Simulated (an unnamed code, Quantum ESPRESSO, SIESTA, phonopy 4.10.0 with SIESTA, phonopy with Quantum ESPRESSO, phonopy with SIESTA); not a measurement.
# NaMgI3 (Pm-3m): converging finite-displacement phonons, part 3 of 3

Aim: how the phonons of NaMgI3 (Pm-3m) from displaced cells move with one setting.

Quantum ESPRESSO 7.5; DFT LDA, scalar-relativistic, plane waves, JTH PAW pseudopotentials (first level; the others are named where they enter).

So far, highest optical zone-centre mode (no LO-TO term) (cm⁻¹): step 5 (from forces to phonons, Quantum ESPRESSO LDA (own cell)) 197; step 7 (force constants by phonopy, energy shift 0.001 Ry) 290; step 10 (force constants by phonopy, energy shift 0.005 Ry) 287; step 13 (from forces to phonons, energy shift 0.01 Ry) 273; step 16 (force constants by phonopy, energy shift 0.02 Ry) 251.

The structure was built from a prototype and need not be the compound's stable phase.

### Step 18. Displaced cells, energy shift 0.05 Ry

Level of this step: DFT LDA, numerical atomic orbitals (DZ), PseudoDojo norm-conserving pseudopotentials converted to PSML (SIESTA).

forces.py reads:

```python
import os
import numpy as np
from ase.io import read, write
from ase.units import Rydberg
from ase.calculators.siesta import Siesta
from ase.calculators.siesta.parameters import Species
from glob import glob

def calculator(label):
    return Siesta(label='siesta', directory=label, command='mpirun -n 4 siesta < PREFIX.fdf > PREFIX.out', xc='PW92', basis_set='DZ',
                  energy_shift=0.05 * Rydberg, mesh_cutoff=800 * Rydberg, spin='non-polarized', pseudo_path=os.path.abspath('pseudo'), symlink_pseudos=True,
                  species=[Species(symbol=e, basis_set='DZ', pseudopotential=e + '.psml') for e in ['Na', 'Mg', 'I']],
                  fdf_arguments={'kgrid.MonkhorstPack': ['4 0 0 0.0', '0 4 0 0.0', '0 0 4 0.0'], 'SCF.DM.Tolerance': 1e-6, 'MaxSCFIterations': 200, 'SCF.MustConverge': True,
                                 'ElectronicTemperature': '0.01 eV', 'SCF.Mixer.Weight': 0.2, 'SCF.Mixer.History': 8, 'Diag.ParallelOverK': True,
                                 'Grid.CellSampling': ['0.5 0.5 0.0', '0.5 0.0 0.5', '0.0 0.5 0.5']})

forces = []
for name in sorted(glob('POSCAR-*')):
    atoms = read(name, format='vasp')
    atoms.calc = calculator(name.replace('POSCAR', 'disp'))
    forces.append(atoms.get_forces())
    print(name, 'energy', round(atoms.get_potential_energy(), 6), 'eV  largest force', round(float(abs(forces[-1]).max()), 5), 'eV/A', flush=True)
np.save('forces.npy', np.array(forces))
```

POSCAR reads:

```
Na Mg I 
 1.0000000000000000
     5.6450726000000007    0.0000000000000000    0.0000000000000000
     0.0000000000000000    5.6450726000000007    0.0000000000000000
     0.0000000000000000    0.0000000000000000    5.6450726000000007
 Na  Mg  I  
   1   1   3
Direct
  0.0000000000000000  0.0000000000000000  0.0000000000000000
  0.4999999999999999  0.4999999999999999  0.4999999999999999
  0.4999999999999999  0.4999999999999999  0.0000000000000000
  0.4999999999999999  0.0000000000000000  0.4999999999999999
  0.0000000000000000  0.4999999999999999  0.4999999999999999
```

displace.py reads:

```python
import phonopy
from phonopy.interface.calculator import read_crystal_structure, write_supercells_with_displacements

cell, info = read_crystal_structure('POSCAR', interface_mode='vasp')
ph = phonopy.Phonopy(cell, supercell_matrix=[1, 1, 1], primitive_matrix='P')
ph.generate_displacements(distance=0.02)
write_supercells_with_displacements('vasp', ph.supercell, ph.supercells_with_displacements)
ph.save('phonopy_disp.yaml')
print(len(ph.supercells_with_displacements), 'displaced supercells of', len(ph.supercell), 'atoms')
```

Command:

```bash
$ python displace.py
$ python forces.py
```

What it wrote:

```text
POSCAR-001 energy -3890.353707 eV  largest force 0.02839 eV/A
POSCAR-002 energy -3890.353069 eV  largest force 0.03594 eV/A
POSCAR-003 energy -3890.353001 eV  largest force 0.0539 eV/A
```

The largest force components lie between 0.028 and 0.054 eV/Å.

### Step 19. Force constants by phonopy, energy shift 0.05 Ry

phonons.py reads:

```python
import numpy as np
import phonopy

ph = phonopy.load('phonopy_disp.yaml', produce_fc=False, is_nac=False)
f = np.load('forces.npy')
ph.forces = f - f.mean(axis=1, keepdims=True)
ph.produce_force_constants()
ph.symmetrize_force_constants()
ph.run_qpoints([[0, 0, 0]])
print('THz', np.round(ph.qpoints.frequencies[0], 3))
ph.set_irreps([0, 0, 0], degeneracy_tolerance=0.05)
ph.show_irreps()
```

Command:

```bash
$ python phonons.py
```

What it wrote:

```text
THz [-4.1   -4.1   -4.1   -0.    -0.     0.     0.634  0.634  0.634  2.814
  2.814  2.814  4.521  4.521  4.521]

-------------------------------
  Irreducible representations
-------------------------------
q-point: [0. 0. 0.]
Point group: m-3m
Point group at q-point: m-3m

Original rotation matrices:

     1         2         3         4         5         6
 --------  --------  --------  --------  --------  --------
  1  0  0  -1  0  0   0 -1  0   0  1  0  -1  0  0   1  0  0
  0  1  0   0 -1  0   1  0  0  -1  0  0   0 -1  0   0  1  0
  0  0  1   0  0 -1   0  0  1   0  0 -1   0  0  1   0  0 -1

     7         8         9        10        11        12
 --------  --------  --------  --------  --------  --------
[...]
13        14        15        16        17        18
 --------  --------  --------  --------  --------  --------
[...]
37        38        39        40        41        42
[...]
43        44        45        46        47        48
[...]
Transformation matrix:

 1.000  0.000  0.000
 0.000  1.000  0.000
[...]
C2        sgd       C3        S6        C4        S4
[...]
C3        S6        C2        sgd       C3        S6
[...]
C4        S4        C3        S6        C4        S4
[...]
C3        S6        C2        sgd       C3        S6
 --------  --------  --------  --------  --------  --------
[...]
C2        sgd       C3        S6        C4        S4
 --------  --------  --------  --------  --------  --------
[...]
0  0 -1   0  0  1   0  0 -1   0  0  1   0  0 -1   0  0  1
  0 -1  0   0  1  0  -1  0  0   1  0  0   0  1  0   0 -1  0

Character table:

  1 (  -4.100): T1u
    ( 3,   0.0) ( 3, 180.0) ( 1,   0.0) ( 1, 180.0) ( 1, 180.0) ( 1,   0.0)
    ( 1,   0.0) ( 1, 180.0) ( 1, 180.0) ( 1,   0.0) ( 1, 180.0) ( 1,   0.0)
    ( 1, 180.0) ( 1,   0.0) ( 1, 180.0) ( 1,   0.0) ( 0,   0.0) ( 0,   0.0)
[...]
4 (  -0.000): T1u
[...]
7 (   0.634): T2u
[...]
10 (   2.814): T1u
[...]
13 (   4.521): T1u
[...]
( 0,   0.0) ( 0,   0.0) ( 1, 180.0) ( 1,   0.0) ( 0,   0.0) ( 0,   0.0)
    ( 1, 180.0) ( 1,   0.0) ( 0,   0.0) ( 0,   0.0) ( 1,   0.0) ( 1, 180.0)
```

The highest optical mode goes from 197 cm⁻¹ in the first run to 151 cm⁻¹ in the same cell.

### Step 20. The two compared: Quantum ESPRESSO LDA JTH PAW 50 (own cell) and SIESTA LDA DZ, shift 0.05 Ry

Numbers from this step:

```yaml
root_mean_square_difference: 47.03 cm⁻¹
largest_difference: 55.85 cm⁻¹
```

Optical modes, paired by symmetry label. Frequencies side by side, by row:

| q (reciprocal lattice) | mode | Quantum ESPRESSO LDA JTH PAW 50 (own cell) (cm⁻¹) | SIESTA LDA DZ, shift 0.05 Ry (cm⁻¹) |
| --- | --- | --- | --- |
| 0 0 0 | 1 | -80.91 | -136.8 |
| 0 0 0 | 2 | -80.91 | -136.8 |
| 0 0 0 | 3 | -80.91 | -136.8 |
| 0 0 0 | 4 | -19.85 | 21.15 |
| 0 0 0 | 5 | -19.85 | 21.15 |
| 0 0 0 | 6 | -19.85 | 21.15 |
| 0 0 0 | 10 | 49.66 | 93.87 |
| 0 0 0 | 11 | 49.66 | 93.87 |
| 0 0 0 | 12 | 49.66 | 93.87 |
| 0 0 0 | 13 | 196.6 | 150.8 |
| 0 0 0 | 14 | 196.6 | 150.8 |
| 0 0 0 | 15 | 196.6 | 150.8 |

The largest difference on the solved modes is 55.9 cm⁻¹, 28 % of the first level's highest frequency, on a mode that goes from 81i to 137i cm⁻¹.

### Step 21. The ladder

Results are set side by side.

Optical modes at the zone centre, no LO-TO term. Levels:

| level | volume (Å³/atom) | highest (cm⁻¹) | median (cm⁻¹) | lowest optical (cm⁻¹) | imaginary modes |
| --- | --- | --- | --- | --- | --- |
| Quantum ESPRESSO LDA JTH PAW 50 (own cell) | 35.98 | 196.6 | 14.9 | -80.9 | 6 |
| SIESTA LDA DZ, shift 0.001 Ry | 35.98 | 289.9 | 25.5 | -73.2 | 6 |
| SIESTA LDA DZ, shift 0.005 Ry | 35.98 | 286.6 | 22 | -96.7 | 6 |
| SIESTA LDA DZ, shift 0.01 Ry | 35.98 | 272.8 | 25.2 | -101 | 6 |
| SIESTA LDA DZ, shift 0.02 Ry | 35.98 | 250.7 | 48.5 | -111.3 | 3 |
| SIESTA LDA DZ, shift 0.05 Ry | 35.98 | 150.8 | 57.5 | -136.8 | 3 |

The highest mode spans 150.8 to 289.9 cm⁻¹ over the rows.

### Step 22. What came out

| Item | Value |
| --- | --- |
| space group after relaxation | Pm-3m |
| highest and lowest optical mode, Quantum ESPRESSO LDA JTH PAW 50 (own cell) | 197 and -81 cm⁻¹ |
| highest and lowest optical mode, SIESTA LDA DZ, shift 0.001 Ry | 290 and -73 cm⁻¹ |
| highest and lowest optical mode, SIESTA LDA DZ, shift 0.005 Ry | 287 and -97 cm⁻¹ |
| highest and lowest optical mode, SIESTA LDA DZ, shift 0.01 Ry | 273 and -101 cm⁻¹ |
| highest and lowest optical mode, SIESTA LDA DZ, shift 0.02 Ry | 251 and -111 cm⁻¹ |
| highest and lowest optical mode, SIESTA LDA DZ, shift 0.05 Ry | 151 and -137 cm⁻¹ |
| highest optical zone-centre mode (no LO-TO term) (first level) | 196.6 cm⁻¹ |

No other member holds the modes within 2 cm⁻¹ of shift 0.001 Ry; the nearest moves one by 23.5 cm⁻¹, so the series doesn't show convergence. Against the plane-wave reference shift 0.001 Ry misses by 24 % of its highest frequency (root mean square), an offset that the series doesn't resolve (program, basis, potentials). With Quantum ESPRESSO LDA the optical modes of NaMgI3 at the zone centre run from 81i to 197 cm⁻¹, so the structure is a saddle point at this level. Without the LO-TO term the highest polar mode is the transverse one. Every level has imaginary modes at the zone centre, so this structure is a saddle point. All members share one cell. These are harmonic frequencies at zero temperature: anharmonic shifts and linewidths and thermal expansion are left out. Spin-orbit coupling is left out, which can matter for the heavy elements here. The unnamed code's run uses PAW files made for PBE under another functional. The structure is a hypothetical one, built on a prototype.

[Host names and launcher messages were left out of these logs when they were recorded.]

[Logs are printed without paths, hosts, clocks, repeated set-up lines and the standing remarks that a program may print on its own settings, such as how far it seeks lower states.]

[Hosts, paths, dates, database ids (printed as entryN), source tags and the programs' standing remarks are cut or masked in the printed files.]
